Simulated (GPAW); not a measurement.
# 1T-HfS2 monolayer: work function by functional and basis

Aim: the work function of both faces of 1T-HfS2 monolayer, and its spread over functionals and bases. Where a layer proves gapped, the work function hangs on where the smearing puts the Fermi level, and the band edges take its place.

Calculated with GPAW 26.7.0; GPAW, PAW setups; layer in a repeated cell with vacuum, relaxation of atoms and in-plane cell, in the first sound run; inputs show where later runs differ.

**1. Set-up**

The cell holds 3 atoms: 2 S and 1 Hf. Cell: a = 3.640 Å, b = 3.640 Å, c = 21.212 Å, α = 90.0°, β = 90.0°, γ = 120.0°. Vacuum lies along c.

**2. Relaxing the atoms**

The atoms are relaxed first, since the surface dipole, and with it the work function, follows the positions of the outer layers.

run.py

```python
import json
import numpy as np
from ase import Atoms
from ase.filters import FrechetCellFilter
from ase.optimize import BFGS
from gpaw import GPAW, PW

slab = Atoms(
    ['S', 'Hf', 'S'],
    positions=[
        [1.82000, 1.05078, 9.00000],
        [0.00000, 0.00000, 10.60608],
        [-0.00000, 2.10155, 12.21216]],
    cell=[[3.64, 0.0, 0.0], [-1.82, 3.15233, 0.0], [0.0, 0.0, 21.2122]],
    pbc=[True, True, True])

slab.calc = GPAW(mode=PW(600), xc='PBE', kpts={'size': (9, 9, 1), 'gamma': True},
                 occupations={'name': 'fermi-dirac', 'width': 0.05}, nbands='160%',
                 convergence={'density': 1e-05}, maxiter=200,
                 symmetry={'tolerance': 1e-3}, txt='slab.txt')
result = {}
# The in-plane cell is free; stress needs a cell that repeats along all three vectors
path = []
opt = BFGS(FrechetCellFilter(slab, mask=[1, 1, 0, 0, 0, 1]), maxstep=0.2)
opt.attach(lambda: path.append((slab.get_potential_energy(), slab.positions.tolist(), slab.get_forces().tolist())))
result['relaxed'] = bool(opt.run(fmax=0.02, steps=45))
result['path'] = path
result['cell'] = slab.cell.tolist()
print('in-plane lattice', slab.cell.cellpar().round(4)[[0, 1, 5]])
energy = slab.get_potential_energy()
fermi = slab.calc.get_fermi_level()
v = slab.calc.get_electrostatic_potential().mean((0, 1)) - fermi
n = slab.calc.get_pseudo_density().mean((0, 1))
L = slab.cell[2, 2]
z = np.arange(len(v)) * L / len(v)
low, high = slab.positions[:, 2].min(), slab.positions[:, 2].max()
below, above = np.interp([low - 6.8, high + 6.8], z, v)
slopes = [np.interp(x, z, np.gradient(v, z)) for x in (low - 6.8, high + 6.8)]
eps = np.array([[slab.calc.get_eigenvalues(k, s) for k in range(len(slab.calc.get_ibz_k_points()))]
                for s in range(slab.calc.get_number_of_spins())]) - fermi
top, bottom = eps[eps < 0].max(), eps[eps > 0].min()
dipole = slab.get_dipole_moment()[2]
print(f'energy {energy:.4f} eV, Fermi level {fermi:.4f} eV, dipole {dipole:.5f} e A')
print(f'potential 6.8 A off the faces, from the Fermi level: lower {below:.4f} eV, upper {above:.4f} eV')
print(f'slope of the potential there: lower {slopes[0]:.5f}, upper {slopes[1]:.5f} eV/A')
print(f'nearest levels on the mesh: {top:.4f} and {bottom:.4f} eV')
print('magnetic moment', round(slab.get_magnetic_moment(), 3))
result.update(energy=energy, fermi=fermi, dipole=dipole, below=below, above=above, slopes=slopes, edges=[top, bottom],
              z=z.tolist(), v=v.tolist(), n=n.tolist(), positions=slab.positions.tolist(),
              forces=slab.get_forces(apply_constraint=False).tolist(), moments=slab.get_magnetic_moments().tolist())
json.dump(result, open('result.json', 'w'))
```

Command:

```
> OMP_NUM_THREADS=1 OPENBLAS_NUM_THREADS=1 python run.py
```

Output:

```text
Step          Energy          fmax
BFGS:    0      -20.179489        1.672309
BFGS:    1      -20.264987        1.386770
BFGS:    2      -20.413675        0.509166
BFGS:    3      -20.421302        0.311981
BFGS:    4      -20.426653        0.217710
BFGS:    5      -20.439861        0.164474
BFGS:    6      -20.442520        0.068965
BFGS:    7      -20.442938        0.009000
in-plane lattice [  3.653   3.653 120.   ]
energy -20.4429 eV, Fermi level -2.6121 eV, dipole -0.00049 e A
potential 6.8 A off the faces, from the Fermi level: lower 5.7827 eV, upper 5.7841 eV
slope of the potential there: lower -0.00028, upper -0.00031 eV/A
nearest levels on the mesh: -0.6396 and 0.6966 eV
magnetic moment 0.0
```

Wall time 4 min (1 thread of Arm Neoverse V2, shared host); peak memory 0.34 GiB.

This step gave:

| Quantity | Value |
| --- | --- |
| dipole along the normal | -4.86e-4 e·Å |
| levels nearest the Fermi level on the mesh | -0.6396, 0.6966 eV from the Fermi level |

Table of electrostatic potential energy of an electron (without an applied field's), less the Fermi level, planar mean by z:

```csv
z (Å),"electrostatic potential energy of an electron (without an applied field's), less the Fermi level, planar mean (eV)"
0.0,5.78
0.5,5.78
1.0,5.78
1.5,5.78
2.0,5.78
2.5,5.78
3.0,5.78
3.5,5.78
4.0,5.78
4.5,5.78
5.0,5.78
5.5,5.78
6.0,5.78
6.5,5.77
7.0,5.74
7.5,5.57
8.0,4.75
8.5,0.888
9.0,-11.2
9.5,-8.92
10.0,-7.91
10.5,-16.7
11.0,-11.8
11.5,-6.41
12.0,-13.5
12.5,-3.21
13.0,3.78
13.5,5.38
14.0,5.70
14.5,5.77
15.0,5.78
15.5,5.78
16.0,5.78
16.5,5.78
17.0,5.78
17.5,5.78
18.0,5.78
18.5,5.78
19.0,5.78
19.5,5.78
20.0,5.78
20.5,5.78
21.0,5.78
```

Pseudo valence density, planar mean against z:

z (Å), pseudo valence density, planar mean (e/Å³) and a bar:
```
        5      0.000 
        6      0.000 
        7      0.002 
        8      0.059 ###
        9      0.326 ################
       10      0.462 #######################
       11      0.608 ##############################
       12      0.337 #################
       13      0.109 #####
       14      0.005 
       15      0.000 
       16      0.000
```

The relaxation lowered the energy of the cell by 0.263 eV (energies extrapolated to zero smearing; the optimiser's log prints free energies). The largest force left on a free atom is 0.0075 eV/Å.

**3. The slab's potential**

With the geometry fixed, the planar mean of the potential gives the vacuum level on each side.

This step: GPAW, PAW setups; slab in vacuum (GPAW 26.7.0).

The cell differs from the one that the last finished run ended in (c 21.212 → 20.896 Å).

Changes to run.py since step 2:

```diff
@@ -3,4 +3,2 @@
 from ase import Atoms
-from ase.filters import FrechetCellFilter
-from ase.optimize import BFGS
 from gpaw import GPAW, PW
@@ -10,21 +8,14 @@
     positions=[
-        [1.82000, 1.05078, 9.00000],
-        [0.00000, 0.00000, 10.60608],
-        [-0.00000, 2.10155, 12.21216]],
-    cell=[[3.64, 0.0, 0.0], [-1.82, 3.15233, 0.0], [0.0, 0.0, 21.2122]],
-    pbc=[True, True, True])
+        [1.82652, 1.05454, 9.00000],
+        [-0.00000, 0.00000, 10.44824],
+        [0.00000, 2.10908, 11.89649]],
+    cell=[[3.65304, 0.0, 0.0], [-1.82652, 3.16362, 0.0], [0.0, 0.0, 20.8965]],
+    pbc=[True, True, False])
 
-slab.calc = GPAW(mode=PW(600), xc='PBE', kpts={'size': (9, 9, 1), 'gamma': True},
+slab.calc = GPAW(mode=PW(400), xc='PBE', kpts={'size': (9, 9, 1), 'gamma': True},
                  occupations={'name': 'fermi-dirac', 'width': 0.05}, nbands='160%',
                  convergence={'density': 1e-05}, maxiter=200,
+                 poissonsolver={'dipolelayer': 'xy'},
                  symmetry={'tolerance': 1e-3}, txt='slab.txt')
 result = {}
-# The in-plane cell is free; stress needs a cell that repeats along all three vectors
-path = []
-opt = BFGS(FrechetCellFilter(slab, mask=[1, 1, 0, 0, 0, 1]), maxstep=0.2)
-opt.attach(lambda: path.append((slab.get_potential_energy(), slab.positions.tolist(), slab.get_forces().tolist())))
-result['relaxed'] = bool(opt.run(fmax=0.02, steps=45))
-result['path'] = path
-result['cell'] = slab.cell.tolist()
-print('in-plane lattice', slab.cell.cellpar().round(4)[[0, 1, 5]])
 energy = slab.get_potential_energy()
```

Output:

```text
energy -20.4190 eV, Fermi level -2.5651 eV, dipole -0.00022 e A
potential 6.8 A off the faces, from the Fermi level: lower 5.7836 eV, upper 5.7857 eV
slope of the potential there: lower 0.00002, upper -0.00002 eV/A
nearest levels on the mesh: -0.6401 and 0.6970 eV
magnetic moment 0.0
```

Run time: 23 s. Hardware: 1 thread; peak memory 0.2 GiB.

Numbers from this step:

| Quantity | Value |
| --- | --- |
| dipole along the normal | -2.19e-4 e·Å |
| levels nearest the Fermi level on the mesh | -0.6401, 0.6970 eV from the Fermi level |
| upper work function | 5.786 eV |
| lower work function | 5.784 eV |
| upper ionisation energy | 6.426 eV |

Table of electrostatic potential energy of an electron (without an applied field's), less the Fermi level, planar mean by z:

```csv
z (Å),"electrostatic potential energy of an electron (without an applied field's), less the Fermi level, planar mean (eV)"
0.0,5.78
0.5,5.78
1.0,5.78
1.5,5.78
2.0,5.78
2.5,5.78
3.0,5.78
3.5,5.78
4.0,5.78
4.5,5.78
5.0,5.78
5.5,5.78
6.0,5.78
6.5,5.77
7.0,5.71
7.5,5.44
8.0,4.09
8.5,-1.97
9.0,-13.4
9.5,-6.77
10.0,-10.7
10.5,-17.1
11.0,-8.77
11.5,-8.01
12.0,-12.2
12.5,0.0202
13.0,4.57
13.5,5.54
14.0,5.73
14.5,5.78
15.0,5.78
15.5,5.79
16.0,5.79
16.5,5.79
17.0,5.79
17.5,5.79
18.0,5.79
18.5,5.79
19.0,5.79
19.5,5.79
20.0,5.79
20.5,5.79
```

Pseudo valence density, planar mean against z:

| z (Å) | pseudo valence density, planar mean (e/Å³) |
| --- | --- |
| 0.00 | 0 |
| 0.64 | 0 |
| 1.07 | 0 |
| 1.71 | 0 |
| 2.13 | 0 |
| 2.77 | 0 |
| 3.41 | 0 |
| 3.84 | 0 |
| 4.48 | 1.5e-6 |
| 5.12 | 1.1e-5 |
| 5.54 | 3.9e-5 |
| 6.18 | 2.9e-4 |
| 6.61 | 0.00112 |
| 7.25 | 0.00866 |
| 7.89 | 0.0659 |
| 8.32 | 0.205 |
| 8.96 | 0.320 |
| 9.60 | 0.409 |
| 10.02 | 0.571 |
| 10.66 | 0.794 |
| 11.09 | 0.440 |
| 11.73 | 0.373 |
| 12.37 | 0.294 |
| 12.79 | 0.122 |
| 13.43 | 0.0172 |
| 14.07 | 0.00220 |
| 14.50 | 5.7e-4 |
| 15.14 | 7.6e-5 |
| 15.57 | 2.0e-5 |
| 16.21 | 2.9e-6 |
| 16.85 | 0 |
| 17.27 | 0 |
| 17.91 | 0 |
| 18.55 | 0 |
| 18.98 | 0 |
| 19.62 | 0 |
| 20.04 | 0 |
| 20.68 | 0 |

The layer is gapped, so the Fermi level lies somewhere inside the gap, set by smearing and numerics, and these work functions are no property of the material; the band edges below the vacuum level are. The potential is flat to 1.9e-5 eV/Å where it is read, so the vacuum is wide enough.

**4. Self-consistent run: xc = "vdW-DF2"**

The same geometry under vdW-DF2, to see how far the functional moves the levels against the vacuum (the van der Waals functionals take revPBE setups).

Changes to run.py since step 3:

```diff
@@ -14,3 +14,3 @@
 
-slab.calc = GPAW(mode=PW(400), xc='PBE', kpts={'size': (9, 9, 1), 'gamma': True},
+slab.calc = GPAW(mode=PW(400), xc='vdW-DF2', kpts={'size': (9, 9, 1), 'gamma': True},
                  occupations={'name': 'fermi-dirac', 'width': 0.05}, nbands='160%',
```

Output:

```text
energy -220.2259 eV, Fermi level -2.8015 eV, dipole -0.00022 e A
potential 6.8 A off the faces, from the Fermi level: lower 6.1116 eV, upper 6.1138 eV
slope of the potential there: lower 0.00002, upper -0.00002 eV/A
nearest levels on the mesh: -0.6910 and 0.7480 eV
magnetic moment 0.0
```

It took 31 s on 1 thread; peak memory 0.36 GiB.

Numbers from this step:

```
levels nearest the Fermi level on the mesh : -0.6910, 0.7480 eV from the Fermi level
upper work function                        : 6.114 eV
lower work function                        : 6.112 eV
upper ionisation energy                    : 6.805 eV
```

The electrostatic potential energy of an electron (without an applied field's), less the Fermi level, planar mean by z:

z (Å), electrostatic potential energy of an electron (without an applied field's), less the Fermi level, planar mean (eV) and a bar from the least value:
```
      0.0        6.1 ##############################
      0.5        6.1 ##############################
      1.0        6.1 ##############################
      1.5        6.1 ##############################
      2.0        6.1 ##############################
      2.5        6.1 ##############################
      3.0        6.1 ##############################
      3.5        6.1 ##############################
      4.0        6.1 ##############################
      4.5        6.1 ##############################
      5.0        6.1 ##############################
      5.5        6.1 ##############################
      6.0        6.1 ##############################
      6.5        6.1 ##############################
      7.0        6.0 ##############################
      7.5        5.7 #############################
      8.0        4.3 ############################
      8.5       -1.9 ####################
      9.0      -13.4 #####
      9.5       -6.8 #############
     10.0      -10.9 ########
     10.5      -17.4 
     11.0       -9.0 ###########
     11.5       -8.0 ############
     12.0      -12.2 #######
     12.5        0.2 ######################
     13.0        4.8 ############################
     13.5        5.8 ##############################
     14.0        6.1 ##############################
     14.5        6.1 ##############################
     15.0        6.1 ##############################
     15.5        6.1 ##############################
     16.0        6.1 ##############################
     16.5        6.1 ##############################
     17.0        6.1 ##############################
     17.5        6.1 ##############################
     18.0        6.1 ##############################
     18.5        6.1 ##############################
     19.0        6.1 ##############################
     19.5        6.1 ##############################
     20.0        6.1 ##############################
     20.5        6.1 ##############################
```

Table of pseudo valence density, planar mean by z:

```csv
z (Å),"pseudo valence density, planar mean (e/Å³)"
5,9.7e-6
6,2.1e-4
7,0.00453
8,0.0949
9,0.331
10,0.555
11,0.493
12,0.325
13,0.0682
14,0.00337
15,1.5e-4
16,6.8e-6
```

Force by atom:

```
atom  x (eV/Å)  y (eV/Å)  z (eV/Å)   size
  S1     0.000     0.000    -0.468  0.468
 Hf2     0.000     0.000     0.000  0.000
  S3     0.000     0.000     0.468  0.468
```

The highest filled level lies 0.691 eV under the Fermi level, so the ionisation energy from the upper face is 6.114 + 0.691 = 6.805 eV, against 6.426 eV in the base run.

**5. Self-consistent run: xc = "RPBE"**

The same geometry under RPBE, to see how far the functional moves the levels against the vacuum.

Changes to run.py since step 4:

```diff
@@ -14,3 +14,3 @@
 
-slab.calc = GPAW(mode=PW(400), xc='vdW-DF2', kpts={'size': (9, 9, 1), 'gamma': True},
+slab.calc = GPAW(mode=PW(400), xc='RPBE', kpts={'size': (9, 9, 1), 'gamma': True},
                  occupations={'name': 'fermi-dirac', 'width': 0.05}, nbands='160%',
```

Output:

```text
energy -19.4848 eV, Fermi level -2.4704 eV, dipole -0.00022 e A
potential 6.8 A off the faces, from the Fermi level: lower 5.6935 eV, upper 5.6957 eV
slope of the potential there: lower 0.00002, upper -0.00002 eV/A
nearest levels on the mesh: -0.6732 and 0.7301 eV
magnetic moment 0.0
```

Run time: 23 s. Hardware: 1 thread; peak memory 0.2 GiB.

This step gave:

| Item | Value |
| --- | --- |
| levels nearest the Fermi level on the mesh | -0.6732, 0.7301 eV from the Fermi level |
| upper work function | 5.696 eV |
| lower work function | 5.694 eV |
| upper ionisation energy | 6.369 eV |

The highest filled level lies 0.673 eV under the Fermi level, so the ionisation energy from the upper face is 5.696 + 0.673 = 6.369 eV, against 6.426 eV in the base run.

**6. OptPBE vdW: xc = "optPBE-vdW"**

The same geometry under optPBE-vdW, to see how far the functional moves the levels against the vacuum (the van der Waals functionals take revPBE setups).

Changes to run.py since step 5:

```diff
@@ -14,3 +14,3 @@
 
-slab.calc = GPAW(mode=PW(400), xc='RPBE', kpts={'size': (9, 9, 1), 'gamma': True},
+slab.calc = GPAW(mode=PW(400), xc='optPBE-vdW', kpts={'size': (9, 9, 1), 'gamma': True},
                  occupations={'name': 'fermi-dirac', 'width': 0.05}, nbands='160%',
```

Output:

```text
energy -48.5236 eV, Fermi level -2.7151 eV, dipole -0.00022 e A
potential 6.8 A off the faces, from the Fermi level: lower 5.9793 eV, upper 5.9814 eV
slope of the potential there: lower 0.00002, upper -0.00002 eV/A
nearest levels on the mesh: -0.6647 and 0.7218 eV
magnetic moment 0.0
```

Run time: 31 s. Hardware: 1 thread; peak memory 0.36 GiB.

Numbers from this step:

```
levels nearest the Fermi level on the mesh : -0.6647, 0.7218 eV from the Fermi level
upper work function                        : 5.981 eV
lower work function                        : 5.979 eV
upper ionisation energy                    : 6.646 eV
```

The electrostatic potential energy of an electron (without an applied field's), less the Fermi level, planar mean by z:

z (Å), electrostatic potential energy of an electron (without an applied field's), less the Fermi level, planar mean (eV) and a bar from the least value:
```
      0.0        6.0 ##############################
      0.5        6.0 ##############################
      1.0        6.0 ##############################
      1.5        6.0 ##############################
      2.0        6.0 ##############################
      2.5        6.0 ##############################
      3.0        6.0 ##############################
      3.5        6.0 ##############################
      4.0        6.0 ##############################
      4.5        6.0 ##############################
      5.0        6.0 ##############################
      5.5        6.0 ##############################
      6.0        6.0 ##############################
      6.5        6.0 ##############################
      7.0        5.9 ##############################
      7.5        5.6 #############################
      8.0        4.2 ############################
      8.5       -1.9 ####################
      9.0      -13.4 #####
      9.5       -6.8 #############
     10.0      -10.7 ########
     10.5      -17.1 
     11.0       -8.8 ###########
     11.5       -8.0 ############
     12.0      -12.2 ######
     12.5        0.1 ######################
     13.0        4.7 ############################
     13.5        5.7 ##############################
     14.0        5.9 ##############################
     14.5        6.0 ##############################
     15.0        6.0 ##############################
     15.5        6.0 ##############################
     16.0        6.0 ##############################
     16.5        6.0 ##############################
     17.0        6.0 ##############################
     17.5        6.0 ##############################
     18.0        6.0 ##############################
     18.5        6.0 ##############################
     19.0        6.0 ##############################
     19.5        6.0 ##############################
     20.0        6.0 ##############################
     20.5        6.0 ##############################
```

The highest filled level lies 0.665 eV under the Fermi level, so the ionisation energy from the upper face is 5.981 + 0.665 = 6.646 eV, against 6.426 eV in the base run.

**7. Self-consistent run: xc = "LDA"**

The same geometry under LDA, to see how far the functional moves the levels against the vacuum.

Changes to run.py since step 6:

```diff
@@ -14,3 +14,3 @@
 
-slab.calc = GPAW(mode=PW(400), xc='optPBE-vdW', kpts={'size': (9, 9, 1), 'gamma': True},
+slab.calc = GPAW(mode=PW(400), xc='LDA', kpts={'size': (9, 9, 1), 'gamma': True},
                  occupations={'name': 'fermi-dirac', 'width': 0.05}, nbands='160%',
```

Output:

```text
energy -22.2405 eV, Fermi level -2.8091 eV, dipole -0.00022 e A
potential 6.8 A off the faces, from the Fermi level: lower 6.0135 eV, upper 6.0156 eV
slope of the potential there: lower 0.00002, upper -0.00002 eV/A
nearest levels on the mesh: -0.5614 and 0.6187 eV
magnetic moment 0.0
```

Elapsed: 21 s, on 1 thread; peak memory 0.19 GiB.

This step gave:

```
levels nearest the Fermi level on the mesh : -0.5614, 0.6187 eV from the Fermi level
upper work function                        : 6.016 eV
lower work function                        : 6.013 eV
upper ionisation energy                    : 6.577 eV
```

The highest filled level lies 0.561 eV under the Fermi level, so the ionisation energy from the upper face is 6.016 + 0.561 = 6.577 eV, against 6.426 eV in the base run.

(Part 1 of 2 ends here.)

[Logs are printed without paths, hosts, clocks, repeated set-up lines and the standing remarks that a program may print on its own settings, such as how far it seeks lower states.]

[Hosts, paths, dates, database ids (printed as entryN), source tags and the programs' standing remarks are cut or masked in the printed files.]
